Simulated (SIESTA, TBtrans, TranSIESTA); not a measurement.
# Green-function transport: Ti chain with one bond drawn out by 0.3 Å, first of a series, part 3 of 3

Aim: the trend of the conductance over a series that starts from Ti chain with one bond drawn out by 0.3 Å. The current runs along the third cell vector; the first and last atoms are layers of the leads.

SIESTA 5.4.2, TranSIESTA 5.4.2 and TBtrans 5.4.2; PBE, numerical atomic orbitals (SZP), PseudoDojo norm-conserving files converted to PSML; Green functions with half-infinite leads (the session's first sound run).

So far, transmission at the Fermi level: step 4 (transmission at zero bias, case stretch 0.3 Å) 3.29; step 6 (another cell, case stretch 0.7 Å) 1.78; step 8 (another cell, case stretch 1.2 Å) 1.09.

## Step 10: Transmission at zero bias, case stretch 1.8 Å

This step: PBE, numerical atomic orbitals (SZP), PseudoDojo norm-conserving files converted to PSML; open system by non-equilibrium Green functions (TBtrans 5.4.2).

TBT.fdf

```
TS.Voltage 0 eV
%block TBT.k
  1 0 0 0.0
  0 1 0 0.0
  0 0 1 0.0
%endblock TBT.k
%block TBT.Contour.line
  from -2.0125 eV to 2.0125 eV
  delta 0.025 eV
  method mid-rule
%endblock TBT.Contour.line
TBT.T.Bulk true
TBT.DOS.Gf true
TBT.T.Eig 3
TBT.Elecs.Eta 0.0001 eV
TBT.DOS.A true
TBT.Current.Orb true
%include DEV.fdf
```

Launch:

```bash
> OMP_NUM_THREADS=1 mpirun -n 2 tbtrans TBT.fdf > s3.tbt0.out
```

Log:

```text
[set-up: chosen lines alone; mixer, timer, moment and ruler lines and repeats of a warning are left out throughout]
                           *  WELCOME TO TBtrans  *
reinit: Reading from file TBT.fdf
reinit: System Label: DEV
tbt: Number of transport k-points = 1
tbt: Electronic temperature (reference)             =  300.0000 K
tbt: No applied bias
tbt:           >> Electrodes <<
tbt: >> Left
tbt:   Chemical shift                               =    0.000000 eV
tbt:   Electronic temperature                       =  300.000000 K
[...]
tbt:   Chemical shift                               =    0.000000 eV
tbt:   Electronic temperature                       =  300.000000 K
tbt:   Electrode self-energy imaginary Eta          =  0.1000E-03 eV
ts:              >> TBtrans contour <<
 Left principal cell is perfect!
 Right principal cell is perfect!
Region (4): [A]-device
  [ 5 -- 8 ]
  [ 1 -- 4 ]
  [ 5 -- 7 ]
  [ 9 -- 12 ]
  [ 6 -- 8 ]
Region (3): [TRI] device region
tbt: [memory] sum of electrode and sparse: 528.750 kB
tbt: Estimated file size of DEV.TBT.nc: 1.338 MB
[...]
Currents (ensure entire Fermi function window):
Left -> Right, V [V] / I [A]:  0.00000     V /  0.00000     A
Left -> Right, V [V] / P [W]:  0.00000     V /  0.00000     W
```

It took 2 s on 2 MPI ranks of Arm Neoverse V1, shared host; peak memory 0.2 GiB.

One spin. Transmission against energy, zero at the Fermi level:

energy (eV), transmission and a bar from the least value:
```
   -2.000       0.45 
   -1.800       0.57 ######
   -1.600       0.66 ###########
   -1.400       0.73 ##############
   -1.200       0.78 ################
   -1.000       0.81 #################
   -0.800       0.83 ##################
   -0.600       0.85 ###################
   -0.400       0.88 #####################
   -0.200       0.92 #######################
    0.000       0.95 ########################
    0.050       1.07 ##############################
    0.200       0.98 ##########################
    0.400       0.99 ##########################
    0.600       1.00 ###########################
    0.800       1.00 ###########################
    1.000       1.00 ###########################
    1.200       0.99 ##########################
    1.400       0.99 ##########################
    1.600       0.98 ##########################
    1.800       0.97 #########################
    2.000       0.97 #########################
```

The conductance is 0.968 G0, 0.27 times that of the case stretch 0.3 Å.

## Step 11: The junction at zero bias, case stretch 2.5 Å

This step: PBE, numerical atomic orbitals (SZP), PseudoDojo norm-conserving files converted to PSML; open system by non-equilibrium Green functions (TranSIESTA 5.4.2).

Changed here: stretch 2.5 Å.

DEV.fdf

```
SystemLabel DEV
NumberOfAtoms 12
NumberOfSpecies 1
%block ChemicalSpeciesLabel
  1 22 Ti
%endblock ChemicalSpeciesLabel
LatticeConstant 1.0 Ang
%block LatticeVectors
  9.000000 0.000000 0.000000
  0.000000 9.000000 0.000000
  0.000000 0.000000 30.100000
%endblock LatticeVectors
AtomicCoordinatesFormat Ang
%block AtomicCoordinatesAndAtomicSpecies
  4.500000 4.500000 1.150000 1
  4.500000 4.500000 3.450000 1
  4.500000 4.500000 5.750000 1
  4.500000 4.500000 8.050000 1
  4.500000 4.500000 10.350000 1
  4.500000 4.500000 12.650000 1
  4.500000 4.500000 17.450000 1
  4.500000 4.500000 19.750000 1
  4.500000 4.500000 22.050000 1
  4.500000 4.500000 24.350000 1
  4.500000 4.500000 26.650000 1
  4.500000 4.500000 28.950000 1
%endblock AtomicCoordinatesAndAtomicSpecies
XC.Functional GGA
XC.Authors PBE
PAO.BasisSize SZP
PAO.EnergyShift 0.01 Ry
PAO.SplitNorm 0.15
Mesh.Cutoff 300 Ry
ElectronicTemperature 300 K
Spin non-polarized
MaxSCFIterations 200
SCF.MustConverge true
SCF.DM.Tolerance 0.002
SCF.H.Tolerance 0.03 eV
TS.SCF.DM.Tolerance 0.0001
TS.SCF.H.Tolerance 2.205e-04 Ry
SCF.Mixer.Method Pulay
SCF.Mixer.Weight 0.1
SCF.Mixer.History 10
WriteMullikenPop 1
%block kgrid.MonkhorstPack
  1 0 0 0.0
  0 1 0 0.0
  0 0 5 0.0
%endblock kgrid.MonkhorstPack
%block TS.Elecs
  Left
  Right
%endblock TS.Elecs
%block TS.Elec.Left
  HS ELEC.TSHS
  DM-init bulk
  chemical-potential Left
  semi-inf-direction -A3
  electrode-position 1
  bulk true
  Eta 0.0001 eV
  Out-of-core true
  tbt.Out-of-core false
%endblock TS.Elec.Left
%block TS.Elec.Right
  HS ELEC.TSHS
  DM-init bulk
  chemical-potential Right
  semi-inf-direction +A3
  electrode-position end -1
  bulk true
  Eta 0.0001 eV
  Out-of-core true
  tbt.Out-of-core false
%endblock TS.Elec.Right
%block TS.ChemPots
  Left
  Right
%endblock TS.ChemPots
%block TS.ChemPot.Left
  mu V/2
  contour.eq
    begin
      C-Left
      T-Left
    end
%endblock TS.ChemPot.Left
%block TS.Contour.C-Left
  part circle
  from -80.0 eV + V/2 to -10 kT + V/2
  points 40
  method g-legendre
%endblock TS.Contour.C-Left
%block TS.Contour.T-Left
  part tail
  from prev to inf
  points 10
  method g-fermi
%endblock TS.Contour.T-Left
%block TS.ChemPot.Right
  mu -V/2
  contour.eq
    begin
      C-Right
      T-Right
    end
%endblock TS.ChemPot.Right
%block TS.Contour.C-Right
  part circle
  from -80.0 eV - V/2 to -10 kT - V/2
  points 40
  method g-legendre
%endblock TS.Contour.C-Right
%block TS.Contour.T-Right
  part tail
  from prev to inf
  points 10
  method g-fermi
%endblock TS.Contour.T-Right
TS.Elecs.Neglect.Principal true
TS.Contours.Eq.Pole 2.5 eV
%block TS.Contours.nEq
  neq
%endblock TS.Contours.nEq
%block TS.Contour.nEq.neq
  part line
  from -|V|/2 - 5 kT to |V|/2 + 5 kT
  delta 0.02 eV
  method mid-rule
%endblock TS.Contour.nEq.neq
SaveElectrostaticPotential true
DM.UseSaveDM true
SolutionMethod transiesta
TS.Voltage 0 eV
TS.SCF.dQ.Converge false
TS.Contours.nEq.Eta 0.005 eV
```

Launch:

```bash
> OMP_NUM_THREADS=1 mpirun -n 2 siesta DEV.fdf > s4.scf0.out
```

Log:

```text
[...]
initatomlists: Number of atoms, orbitals, and projectors:     12   156   216
siesta: k-grid: Number of k-points = 3
ts: Voltage                                         =    0.0000 Volts
Attempting to read DM, EDM from TSDE file... Failed...
Attempting to read DM from file... Failed...
InitMesh: MESH = 96 x 96 x 320 = 2949120
[...]
iscf     Eharris(eV)        E_KS(eV)     FreeEng(eV)     dDmax    Ef(eV) dHmax(eV)
[...]
ts-scf:   13   -24677.349295   -24677.371059   -24677.371059  0.000578 -2.420930  0.030235
[...]
ts-q:    47.240    47.146     0.811    47.146     0.811  0.807E-02
ts-scf:   16   -24677.377378   -24677.377034   -24677.377034  0.000040 -2.420930  0.000546
[...]
SCF Convergence by DM+H criterion
max |DM_out - DM_in|         :     0.0000400408
max |H_out - H_in|      (eV) :     0.0005463265
     Q(TS) - Q(dev)          :     0.0080661622
SCF cycle converged after 16 iterations
Total charge                  [Q]  :    144.00807
Excess charge                [dQ]  :  8.06616E-03
siesta:         Total =  -19317.423671
siesta:         Fermi =      -2.420930
dhscf: Vacuum level (max, mean) =   -0.179399   -0.241549 eV
Job completed
```

The job ended after 63 s (2 MPI ranks; peak memory 0.75 GiB).

The open region is not held to a fixed charge; it ends 0.0081 electron over neutrality, which is small. The largest force on an atom between the electrode layers and over 3 Å from them is 1.8 eV/Å, so this geometry lies well off its minimum at this level.

## Step 12: Transmission at zero bias, case stretch 2.5 Å

This step: PBE, numerical atomic orbitals (SZP), PseudoDojo norm-conserving files converted to PSML; open system by non-equilibrium Green functions (TBtrans 5.4.2).

TBT.fdf is that of step 10.

Launch:

```bash
> OMP_NUM_THREADS=1 mpirun -n 2 tbtrans TBT.fdf > s4.tbt0.out
```

Log:

```text
[set-up: chosen lines alone; mixer, timer, moment and ruler lines and repeats of a warning are left out throughout]
                           *  WELCOME TO TBtrans  *
reinit: Reading from file TBT.fdf
reinit: System Label: DEV
tbt: Number of transport k-points = 1
tbt: Electronic temperature (reference)             =  300.0000 K
tbt: No applied bias
tbt:           >> Electrodes <<
tbt: >> Left
tbt:   Chemical shift                               =    0.000000 eV
tbt:   Electronic temperature                       =  300.000000 K
[...]
tbt:   Chemical shift                               =    0.000000 eV
tbt:   Electronic temperature                       =  300.000000 K
tbt:   Electrode self-energy imaginary Eta          =  0.1000E-03 eV
ts:              >> TBtrans contour <<
 Left principal cell is perfect!
 Right principal cell is perfect!
Region (4): [A]-device
  [ 5 -- 8 ]
  [ 1 -- 4 ]
  [ 5 -- 7 ]
  [ 9 -- 12 ]
  [ 6 -- 8 ]
Region (3): [TRI] device region
tbt: [memory] sum of electrode and sparse: 520.625 kB
tbt: Estimated file size of DEV.TBT.nc: 1.239 MB
[...]
Currents (ensure entire Fermi function window):
Left -> Right, V [V] / I [A]:  0.00000     V /  0.00000     A
Left -> Right, V [V] / P [W]:  0.00000     V /  0.00000     W
```

The job ended after 2 s (2 MPI ranks; peak memory 0.2 GiB).

One spin. Table of transmission by energy, zero at the Fermi level:

```tsv
energy (eV)	transmission
-2.000	0.125
-1.800	0.182
-1.600	0.243
-1.400	0.302
-1.200	0.351
-1.000	0.389
-0.800	0.423
-0.600	0.462
-0.400	0.515
-0.200	0.584
0.000	0.660
0.200	0.731
0.400	0.792
0.600	0.840
0.800	0.877
1.000	0.905
1.200	0.926
1.400	0.942
1.600	0.953
1.800	0.961
2.000	0.964
```

The conductance is 0.660 G0, 0.18 times that of the case stretch 0.3 Å.

## Step 13: Self-consistent junction, 0 V, case stretch 3.2 Å

This step: PBE, numerical atomic orbitals (SZP), PseudoDojo norm-conserving files converted to PSML; open system by non-equilibrium Green functions (TranSIESTA 5.4.2).

Changed here: stretch 3.2 Å.

Edit DEV.fdf of step 11 so:

```diff
@@ -10,3 +10,3 @@
   0.000000 9.000000 0.000000
-  0.000000 0.000000 30.100000
+  0.000000 0.000000 30.800000
 %endblock LatticeVectors
@@ -20,8 +20,8 @@
   4.500000 4.500000 12.650000 1
-  4.500000 4.500000 17.450000 1
-  4.500000 4.500000 19.750000 1
-  4.500000 4.500000 22.050000 1
-  4.500000 4.500000 24.350000 1
-  4.500000 4.500000 26.650000 1
-  4.500000 4.500000 28.950000 1
+  4.500000 4.500000 18.150000 1
+  4.500000 4.500000 20.450000 1
+  4.500000 4.500000 22.750000 1
+  4.500000 4.500000 25.050000 1
+  4.500000 4.500000 27.350000 1
+  4.500000 4.500000 29.650000 1
 %endblock AtomicCoordinatesAndAtomicSpecies
```

Launch:

```bash
> OMP_NUM_THREADS=1 mpirun -n 2 siesta DEV.fdf > s5.scf0.out
```

Log:

```text
[...]
initatomlists: Number of atoms, orbitals, and projectors:     12   156   216
siesta: k-grid: Number of k-points = 3
ts: Voltage                                         =    0.0000 Volts
Attempting to read DM, EDM from TSDE file... Failed...
Attempting to read DM from file... Failed...
InitMesh: MESH = 96 x 96 x 324 = 2985984
[...]
iscf     Eharris(eV)        E_KS(eV)     FreeEng(eV)     dDmax    Ef(eV) dHmax(eV)
[...]
ts-scf:   12   -24676.877189   -24676.842998   -24676.842998  0.003923 -2.412808  0.017903
[...]
ts-q:    47.221    47.146     0.824    47.146     0.824  0.139E-01
ts-scf:   15   -24676.840339   -24676.840854   -24676.840854  0.000059 -2.412808  0.000322
[...]
SCF Convergence by DM+H criterion
max |DM_out - DM_in|         :     0.0000592206
max |H_out - H_in|      (eV) :     0.0003219324
     Q(TS) - Q(dev)          :     0.0138635598
SCF cycle converged after 15 iterations
Total charge                  [Q]  :    144.01386
Excess charge                [dQ]  :  1.38636E-02
siesta:         Total =  -19316.887490
siesta:         Fermi =      -2.412808
dhscf: Vacuum level (max, mean) =   -0.206020   -0.262101 eV
Job completed
```

Run time: 61 s. Hardware: 2 MPI ranks; peak memory 0.75 GiB.

The open region is not held to a fixed charge; it ends 0.014 electron over neutrality, which is small. The largest force on an atom between the electrode layers and over 3 Å from them is 2.0 eV/Å, so this geometry lies well off its minimum at this level.

## Step 14: Transmission at zero bias, case stretch 3.2 Å

This step: PBE, numerical atomic orbitals (SZP), PseudoDojo norm-conserving files converted to PSML; open system by non-equilibrium Green functions (TBtrans 5.4.2).

TBT.fdf is that of step 12.

Launch:

```bash
> OMP_NUM_THREADS=1 mpirun -n 2 tbtrans TBT.fdf > s5.tbt0.out
```

Log:

```text
[set-up: chosen lines alone; mixer, timer, moment and ruler lines and repeats of a warning are left out throughout]
                           *  WELCOME TO TBtrans  *
reinit: Reading from file TBT.fdf
reinit: System Label: DEV
tbt: Number of transport k-points = 1
tbt: Electronic temperature (reference)             =  300.0000 K
tbt: No applied bias
tbt:           >> Electrodes <<
tbt: >> Left
tbt:   Chemical shift                               =    0.000000 eV
tbt:   Electronic temperature                       =  300.000000 K
[...]
tbt:   Chemical shift                               =    0.000000 eV
tbt:   Electronic temperature                       =  300.000000 K
tbt:   Electrode self-energy imaginary Eta          =  0.1000E-03 eV
ts:              >> TBtrans contour <<
 Left principal cell is perfect!
 Right principal cell is perfect!
Region (4): [A]-device
  [ 5 -- 8 ]
  [ 1 -- 4 ]
  [ 5 -- 6 ]
  [ 9 -- 12 ]
  [ 7 -- 8 ]
Region (3): [TRI] device region
tbt: [memory] sum of electrode and sparse: 510.812 kB
tbt: Estimated file size of DEV.TBT.nc: 1.150 MB
[...]
Currents (ensure entire Fermi function window):
Left -> Right, V [V] / I [A]:  0.00000     V /  0.00000     A
Left -> Right, V [V] / P [W]:  0.00000     V /  0.00000     W
```

Wall time 2 s (2 MPI ranks); peak memory 0.2 GiB.

One spin. Transmission against energy, zero at the Fermi level:

```tsv
energy (eV)	transmission
-2.000	0.0289
-1.900	0.0358
-1.800	0.0437
-1.700	0.0522
-1.600	0.0613
-1.500	0.0707
-1.400	0.0801
-1.300	0.0894
-1.200	0.0982
-1.100	0.106
-1.000	0.114
-0.900	0.121
-0.800	0.129
-0.700	0.137
-0.600	0.146
-0.500	0.157
-0.400	0.171
-0.300	0.187
-0.200	0.205
-0.100	0.225
0.000	0.248
0.100	0.271
0.200	0.295
0.300	0.320
0.400	0.344
0.500	0.368
0.600	0.391
0.700	0.413
0.800	0.434
0.900	0.453
1.000	0.472
1.100	0.489
1.200	0.504
1.300	0.519
1.400	0.531
1.500	0.543
1.600	0.552
1.700	0.560
1.800	0.566
1.900	0.570
2.000	0.572
```

The conductance is 0.248 G0, 0.068 times that of the case stretch 0.3 Å. The thermopower is negative, since T(E) rises through the Fermi level.

## Step 15: Side by side

The series side by side:

```tsv
case	conductance (G₀)	thermopower (μV/K)
stretch 0.3 Å	3.631	-20.95
stretch 0.7 Å	2.136	-36.78
stretch 1.2 Å	1.311	-32.28
stretch 1.8 Å	0.9679	-3.649
stretch 2.5 Å	0.6596	-4.175
stretch 3.2 Å	0.2477	-6.783
```

The runs together. Transmission against energy, zero at the Fermi level:

```tsv
energy (eV)	stretch 0.3 Å	stretch 0.7 Å	stretch 1.2 Å	stretch 1.8 Å	stretch 2.5 Å	stretch 3.2 Å
-2.000	0.988	0.989	0.938	0.447	0.125	0.0289
-1.800	0.988	0.985	0.972	0.567	0.182	0.0437
-1.600	0.989	0.984	0.987	0.665	0.243	0.0613
-1.400	0.990	0.985	0.993	0.733	0.302	0.0801
-1.200	0.992	1.01	1.01	0.779	0.351	0.0982
-1.000	1.57	0.991	1.01	0.809	0.389	0.114
-0.800	2.38	1.11	1.00	0.828	0.423	0.129
-0.600	2.96	1.39	1.01	0.848	0.462	0.146
-0.400	3.19	1.62	1.05	0.878	0.515	0.171
-0.200	3.28	1.75	1.08	0.918	0.584	0.205
0.000	3.29	1.78	1.09	0.954	0.660	0.248
0.050	4.93	3.74	2.62	1.07	0.679	0.259
0.075	5.27	3.77	2.24	1.00	0.688	0.265
0.100	5.28	3.75	1.61	0.980	0.697	0.271
0.200	5.25	2.78	1.12	0.981	0.731	0.295
0.400	4.74	1.74	1.05	0.994	0.792	0.344
0.600	2.71	1.25	0.999	0.999	0.840	0.391
0.800	2.31	1.20	0.981	1.00	0.877	0.434
1.000	2.10	1.17	0.964	0.998	0.905	0.472
1.200	1.94	1.14	0.948	0.993	0.926	0.504
1.400	1.68	1.09	0.932	0.987	0.942	0.531
1.600	1.67	1.07	0.917	0.981	0.953	0.552
1.800	1.64	1.04	0.904	0.975	0.961	0.566
2.000	1.62	1.02	0.892	0.970	0.964	0.572
```

## Step 16: The series

This step: conductance over a series of junctions (SIESTA post-processed).

The members are gathered to read the trend.

The conductance by stretch:

```tsv
stretch (Å)	conductance (G0 = 2e²/h, a cell)
0.30	3.63
0.70	2.14
1.20	1.31
1.80	0.968
2.50	0.660
3.20	0.248
```

Thermopower against stretch:

```tsv
stretch (Å)	thermopower (μV/K)
0.30	-21.0
0.70	-36.8
1.20	-32.3
1.80	-3.65
2.50	-4.17
3.20	-6.78
```

## Step 17: Summary of results

| Item | Value |
| --- | --- |
| conductance, stretch 0.3 Å | 3.63 G₀ |
| conductance, stretch 3.2 Å | 0.248 G₀ |

What this shows: The conductance goes from 3.63 to 0.248 G0 as the stretch goes from 0.3 to 3.2 Å, falling at every step. In the case stretch 0.3 Å the junction passes 83 % of what the lead's channels allow (their thermal mean is 4.38). A band edge or a sharp feature lies within a few thermal energies of the Fermi level, so the conductance differs from T(E_F), and it and the thermopower move with small shifts of the levels. The geometry stands as built, unrelaxed; at zero bias the first case bears forces up to 0.79 eV/Å on atoms away from the electrode layers. No spin polarisation was allowed, although thin structures of Ti can carry moments. The leads are evenly spaced chains of single atoms, an idealisation: real ones can dimerise or buckle, and some carry moments. Of the session's 19 records, 5 are not shown: repeated electrode runs and relaxations, cycles of the same form as earlier ones, some side tests of settings, or summaries that rest on unsound runs.

[Logs are printed without paths, hosts, clocks, repeated set-up lines and the standing remarks that a program may print on its own settings, such as how far it seeks lower states.]

[Hosts, paths, dates, database ids (printed as entryN), source tags and the programs' standing remarks are cut or masked in the printed files.]

[The hand estimate by Mott's formula is printed only where it lies within 25 % of the full integral.]
